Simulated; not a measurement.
# RuAl/GaN/RuAl: point defects in the barrier, part 2 of 7

Wanted: T(E) and conductance of RuAl/GaN/RuAl with and without defects. Both electrodes are RuAl B2(001) sqrt2 x sqrt2; the barrier is GaN rock salt(001) sqrt2 x sqrt2 (non-polar). In the first transport cell, after relaxation, the nearest pair of electrode and barrier is Ru–N at 2.16 Å, along the normal, at the lower face and Ru–N at 2.16 Å, along the normal, at the upper one. The defect repeats every 4.2 Å in its plane, so the defects form a dense ordered sheet. All share a net of side 4.243 Å, which strains the lower electrode by +0.0 % and the barrier by -0.6 %, against typed lattice constants near PBE's. The first steps treat the bulk electrodes alone.

PBE DFT, plane waves, PAW files (the session's first sound run).

So far: The structure; The strained electrode.

The structure was built from a prototype and need not be the compound's stable phase.

**3. Relaxing the interfaces, 32 atoms, spin none, start network**

System of this step: RuAl/GaN/RuAl. The cell holds 32 atoms: 8 Al, 8 Ru, 8 N and 8 Ga. Cell: a = 4.243 Å, b = 4.243 Å, c = 35.873 Å, α = 90.0°, β = 90.0°, γ = 90.0°. Vacuum lies along c.

Tunnelling depends exponentially on distance, so the interfaces are relaxed first. A short slab in vacuum serves: only the barrier and the layers next to it are taken over, and later cells can add or drop layers in the barrier's middle. The dipole correction removes the field that unlike faces would set up across the vacuum.

input.yaml reads:

```yaml
crystal:
  lattice:
    - [4.243, 0.0, 0.0]
    - [0.0, 4.243, 0.0]
    - [0.0, 0.0, 35.8728164476]
  atoms:
    - { symbol: Al, position: [0.5, 0.0, 0.2230100893] }
    - { symbol: Al, position: [0.0, 0.5, 0.2230100893] }
    - { symbol: Ru, position: [0.0, 0.0, 0.2648220022] }
    - { symbol: Ru, position: [0.5, 0.5, 0.2648220022] }
    - { symbol: Al, position: [0.5, 0.0, 0.306633915] }
    - { symbol: Al, position: [0.0, 0.5, 0.306633915] }
    - { symbol: Ru, position: [0.0, 0.0, 0.3484458278] }
    - { symbol: Ru, position: [0.5, 0.5, 0.3484458278] }
    - { symbol: "N", position: [0.0, 0.0, 0.4103311276] }
    - { symbol: "N", position: [0.5, 0.5, 0.4103311276] }
    - { symbol: Ga, position: [0.5, 0.0, 0.4103311276] }
    - { symbol: Ga, position: [0.0, 0.5, 0.4103311276] }
    - { symbol: "N", position: [0.5, 0.0, 0.4701103759] }
    - { symbol: "N", position: [0.0, 0.5, 0.4701103759] }
    - { symbol: Ga, position: [0.0, 0.0, 0.4701103759] }
    - { symbol: Ga, position: [0.5, 0.5, 0.4701103759] }
    - { symbol: "N", position: [0.0, 0.0, 0.5298896241] }
    - { symbol: "N", position: [0.5, 0.5, 0.5298896241] }
    - { symbol: Ga, position: [0.5, 0.0, 0.5298896241] }
    - { symbol: Ga, position: [0.0, 0.5, 0.5298896241] }
    - { symbol: "N", position: [0.5, 0.0, 0.5896688724] }
    - { symbol: "N", position: [0.0, 0.5, 0.5896688724] }
    - { symbol: Ga, position: [0.0, 0.0, 0.5896688724] }
    - { symbol: Ga, position: [0.5, 0.5, 0.5896688724] }
    - { symbol: Ru, position: [0.5, 0.0, 0.6515541722] }
    - { symbol: Ru, position: [0.0, 0.5, 0.6515541722] }
    - { symbol: Al, position: [0.0, 0.0, 0.693366085] }
    - { symbol: Al, position: [0.5, 0.5, 0.693366085] }
    - { symbol: Ru, position: [0.5, 0.0, 0.7351779978] }
    - { symbol: Ru, position: [0.0, 0.5, 0.7351779978] }
    - { symbol: Al, position: [0.0, 0.0, 0.7769899107] }
    - { symbol: Al, position: [0.5, 0.5, 0.7769899107] }
kpoints:
  mp_grid: { grid: [6, 6, 1] }
scf:
  occupations: { method: fermi_dirac, width: 0.1 }
  max_iter: 150
hamiltonian:
  xc: pbe
efield:
  axis: 3
  dipole_correction: true
relax:
  f_tol: 0.04
  max_steps: 60
output:
  forces: true
```

The run is started by

```console
dft run input.yaml --threads 8 --pin off --max-ram 40960MiB --backend cuda --events-out ev --progress --plain --runs-dir out
```

Numbers of over 12 decimals in the logs are rounded to 6 here.

Output:

```text
[...]
concurrent solve slots: 5 of 8 are kept, ahead of what memory takes: no pass of the eigensolver takes more rounds on 5
[...]
Crystal: 32 atoms, lattice volume = 645.820 Å³
Basis set: ecut = 420 eV, 12511 PW (Γ), exchange–correlation on 60×60×480 points (8 copies of the dense FFT grid, shifted against one another)
Bands: 180, of which v1, the nominal top of the filled ones, is band 148 counted from 1 (147 counted from 0)
Symmetry: 16 space group operations
k-points: 10 of 36
[...]
SCF iter   1: F=—  HF=-84666.002431 eV  |F-HF|=—  |Δ(HF+E_count)|=         —  Δρ=1.15e-2  dr2=1.04e1  ethr=1.77e-3  p=0.000 e·Å  D=9.18e-14 V/Å  ΔV_dip=-0.00 eV  dr2_dipole=2.34e-7  V_vac-E_F(+/−)=3.57/3.57 eV  ⟨swp⟩=7.6  Hψ=7350  notcnv=0  defer=74
efield: sawtooth ramp at fractional position 0.9500 (placed from the atoms, in the widest stretch of the axis that holds none; the zero of the levels goes with the place), width 0.1000; the density the first Hamiltonian is built on has a dipole p = 0.000 e·Å; the dipole correction subtracts the counter field D = 9.18e-14 V/Å, which shifts the + side's vacuum level by -0.00 eV against the − side's; the planar-averaged density in the ramp window peaks in size at 9.8e-5 e/Å³
[...]
SCF iter   2: F=—  HF=-84665.817199 eV  |F-HF|=—  |Δ(HF+E_count)|=   1.85e-1  Δρ=3.71e-3  dr2=1.15e-1  ethr=1.77e-3  p=-0.000 e·Å  D=-1.01e-5 V/Å  ΔV_dip=0.00 eV  dr2_dipole=3.77e-5  V_vac-E_F(+/−)=3.48/3.48 eV  ⟨swp⟩=1.9  Hψ=2118  notcnv=0  defer=103
[...]
SCF iter   6: F=-84665.814540 eV  HF=-84665.814549 eV  |F-HF|=8.68e-6  |Δ(HF+E_count)|=   1.81e-5  Δρ=3.33e-5  dr2=2.23e-5  ethr=1.35e-8  p=0.000 e·Å  D=7.41e-8 V/Å  ΔV_dip=-0.00 eV  dr2_dipole=1.12e-8  V_vac-E_F(+/−)=3.37/3.37 eV  ⟨swp⟩=3.9  Hψ=7511  notcnv=0
SCF 1 converged in 6 iterations: F = -84665.814540 eV  dr2 = 2.23e-5
[...]
relax step   1: F+E_penalty+E_count = -84665.81454012 eV  Δ(F+E_penalty+E_count) = +0.000e0 eV  max|allowed force component| = 1.265e0 eV/Å  Δτ_max = 0.0000 Å  (6 SCF iters, dr2 threshold 4.00e-5 eV, accepted)
[...]
SCF 2 converged in 6 iterations: F = -84666.626836 eV  dr2 = 2.06e-5
[...]
relax step   2: F+E_penalty+E_count = -84666.62683557 eV  Δ(F+E_penalty+E_count) = -8.123e-1 eV  max|allowed force component| = 5.185e-1 eV/Å  Δτ_max = 0.1908 Å  (6 SCF iters, dr2 threshold 1.00e-4 eV, accepted)
[...]
SCF 3 converged in 7 iterations: F = -84666.798421 eV  dr2 = 4.52e-6
relax step   3: F+E_penalty+E_count = -84666.79842052 eV  Δ(F+E_penalty+E_count) = -1.716e-1 eV  max|allowed force component| = 2.634e-1 eV/Å  Δτ_max = 0.1169 Å  (7 SCF iters, dr2 threshold 1.68e-5 eV, accepted)
[...]
relax step   4: F+E_penalty+E_count = -84666.81413036 eV  Δ(F+E_penalty+E_count) = -1.571e-2 eV  max|allowed force component| = 7.537e-2 eV/Å  Δτ_max = 0.0411 Å  (6 SCF iters, dr2 threshold 1.17e-5 eV, accepted)
[...]
SCF 5 converged in 7 iterations: F = -84666.817714 eV  dr2 = 7.16e-8
relax step   5: F+E_penalty+E_count = -84666.81771389 eV  Δ(F+E_penalty+E_count) = -3.584e-3 eV  max|allowed force component| = 1.257e-2 eV/Å  Δτ_max = 0.0142 Å  (7 SCF iters, accepted)
SCF converged after 7 iterations
[...]
E_nonlocal   = 6655.247397
  E_hartree    = 303010.777367
  E_xc         = -2871.471741
  E_vxc        = -3218.184824  (∫ρ·V_xc dr)
  E_paw        = -48421.113573  (= ΣΔE_a)
  E_vpaw       = -5358.810760  (= ΣTr[D̂ρ^β])
  E_aug_tail   = -0.001728  (compensation charges beyond the density's cutoff)
  E_efield     = 0.000000  (sawtooth field / dipole correction)
  E_vefield    = -0.000000  (∫n·V_field dr)
  E_ewald      = 263929.949668
  E_smearing   = -0.547712  (= −TS)
  E_closure    = -0.000000  (closes the sum)
  Σ components = -84666.817714   (vs F -84666.817714, Δ=0.00e0)
--- Forces (eV/Å), atoms counted from 1 ---
  atom   1  Al    -0.00000000    -0.00000000     0.00060062
  atom   2  Al    -0.00000000    -0.00000000     0.00060062
  atom   3  Ru     0.00000000     0.00000000    -0.00775638
  atom   4  Ru    -0.00000000     0.00000000    -0.00775638
  atom   5  Al     0.00000000     0.00000000    -0.00248796
  atom   6  Al     0.00000000     0.00000000    -0.00248796
  atom   7  Ru     0.00000000     0.00000000     0.01256196
  atom   8  Ru     0.00000000     0.00000000     0.01256196
  atom   9  N     -0.00000000    -0.00000000    -0.00127218
  atom  10  N     -0.00000000     0.00000000    -0.00127218
  atom  11  Ga    -0.00000000     0.00000000    -0.00691774
  atom  12  Ga    -0.00000000     0.00000000    -0.00691774
  atom  13  N     -0.00000000     0.00000000     0.00307289
  atom  14  N     -0.00000000     0.00000000     0.00307289
  atom  15  Ga    -0.00000000    -0.00000000    -0.00353614
  atom  16  Ga    -0.00000000    -0.00000000    -0.00353614
  atom  17  N     -0.00000000     0.00000000    -0.00306492
  atom  18  N     -0.00000000     0.00000000    -0.00306492
  atom  19  Ga     0.00000000     0.00000000     0.00354498
  atom  20  Ga     0.00000000     0.00000000     0.00354498
  atom  21  N     -0.00000000    -0.00000000     0.00128604
  atom  22  N     -0.00000000     0.00000000     0.00128604
  atom  23  Ga     0.00000000     0.00000000     0.00691721
  atom  24  Ga     0.00000000     0.00000000     0.00691721
  atom  25  Ru     0.00000000     0.00000000    -0.01257336
  atom  26  Ru     0.00000000    -0.00000000    -0.01257336
  atom  27  Al    -0.00000000     0.00000000     0.00244737
  atom  28  Al    -0.00000000     0.00000000     0.00244737
  atom  29  Ru     0.00000000    -0.00000000     0.00779457
  atom  30  Ru     0.00000000     0.00000000     0.00779457
  atom  31  Al     0.00000000    -0.00000000    -0.00061170
  atom  32  Al     0.00000000    -0.00000000    -0.00061170
  max |Σ_I F_I| component: 1.05e-5 eV/Å
--- Relaxed structure (5 steps of the walk, 5 accepted, 0 SCFs on fresh bases) ---
  F+E_penalty+E_count = -84666.81771389 eV   max|allowed force component| = 1.257e-2 eV/Å
  atoms:
    - { symbol: Al, position: [0.5, 0, 0.231683] }
    - { symbol: Al, position: [0, 0.5, 0.231683] }
    - { symbol: Ru, position: [0, 0, 0.266542] }
    - { symbol: Ru, position: [0.5, 0.5, 0.266542] }
    - { symbol: Al, position: [0.5, 0, 0.309885] }
    - { symbol: Al, position: [0, 0.5, 0.309885] }
    - { symbol: Ru, position: [0, 0, 0.350991] }
    - { symbol: Ru, position: [0.5, 0.5, 0.350991] }
    - { symbol: N, position: [0, 0, 0.411102] }
    - { symbol: N, position: [0.5, 0.5, 0.411102] }
    - { symbol: Ga, position: [0.5, 0, 0.407036] }
    - { symbol: Ga, position: [0, 0.5, 0.407036] }
    - { symbol: N, position: [0.5, 0, 0.469700] }
    - { symbol: N, position: [0, 0.5, 0.469700] }
    - { symbol: Ga, position: [0, 0, 0.470303] }
    - { symbol: Ga, position: [0.5, 0.5, 0.470303] }
    - { symbol: N, position: [0, 0, 0.530300] }
    - { symbol: N, position: [0.5, 0.5, 0.530300] }
    - { symbol: Ga, position: [0.5, 0, 0.529697] }
    - { symbol: Ga, position: [0, 0.5, 0.529697] }
    - { symbol: N, position: [0.5, 0, 0.588898] }
    - { symbol: N, position: [0, 0.5, 0.588898] }
    - { symbol: Ga, position: [0, 0, 0.592964] }
    - { symbol: Ga, position: [0.5, 0.5, 0.592964] }
    - { symbol: Ru, position: [0.5, 0, 0.649009] }
    - { symbol: Ru, position: [0, 0.5, 0.649009] }
    - { symbol: Al, position: [0, 0, 0.690115] }
    - { symbol: Al, position: [0.5, 0.5, 0.690115] }
    - { symbol: Ru, position: [0.5, 0, 0.733458] }
    - { symbol: Ru, position: [0, 0.5, 0.733458] }
    - { symbol: Al, position: [0, 0, 0.768318] }
    - { symbol: Al, position: [0.5, 0.5, 0.768318] }
```

Wall time 4 s (1 × NVIDIA GB200 with 8 threads of Arm Neoverse V2, shared host); peak memory 1.3 GiB; 11 s of CPU time.

Relaxation path:

| step | energy less that of the first step (eV) | largest force component (eV/Å) |
| --- | --- | --- |
| 1 | 0.0000 | 1.2648 |
| 2 | -0.8123 | 0.5185 |
| 3 | -0.9839 | 0.2634 |
| 4 | -0.9996 | 0.0754 |
| 5 | -1.0032 | 0.0126 |

The run keeps the 16 symmetry operations that it works with, so distortions that break them were not tested.

The atoms that moved most (Å):

| atom | dx | dy | dz | length |
| --- | --- | --- | --- | --- |
| Al1 | 0.000 | 0.000 | 0.311 | 0.311 |
| Al2 | 0.000 | 0.000 | 0.311 | 0.311 |
| Al31 | 0.000 | 0.000 | -0.311 | 0.311 |
| Al32 | 0.000 | 0.000 | -0.311 | 0.311 |
| Ga11 | 0.000 | 0.000 | -0.118 | 0.118 |
| Ga12 | 0.000 | 0.000 | -0.118 | 0.118 |
| Ga24 | 0.000 | 0.000 | 0.118 | 0.118 |
| Ga23 | 0.000 | 0.000 | 0.118 | 0.118 |

This step gave:

- free energy: -84666.8177 eV
- Fermi energy: 7.383 eV
- work function, upper face: 3.162 eV
- work function, lower face: 3.162 eV
- dipole moment: -1.47e-5 e·Å
- dipole field: -4.13e-6 V/Å

The largest force component on a free atom ends at 0.013 eV/Å. The work functions of the outer faces are 3.16 and 3.16 eV.

(Part 2 of 7 ends here.)

[Logs are printed without paths, hosts, clocks, repeated set-up lines and the standing remarks that a program may print on its own settings, such as how far it seeks lower states.]

[Hosts, paths, dates, database ids (printed as entryN), source tags and the programs' standing remarks are cut or masked in the printed files.]
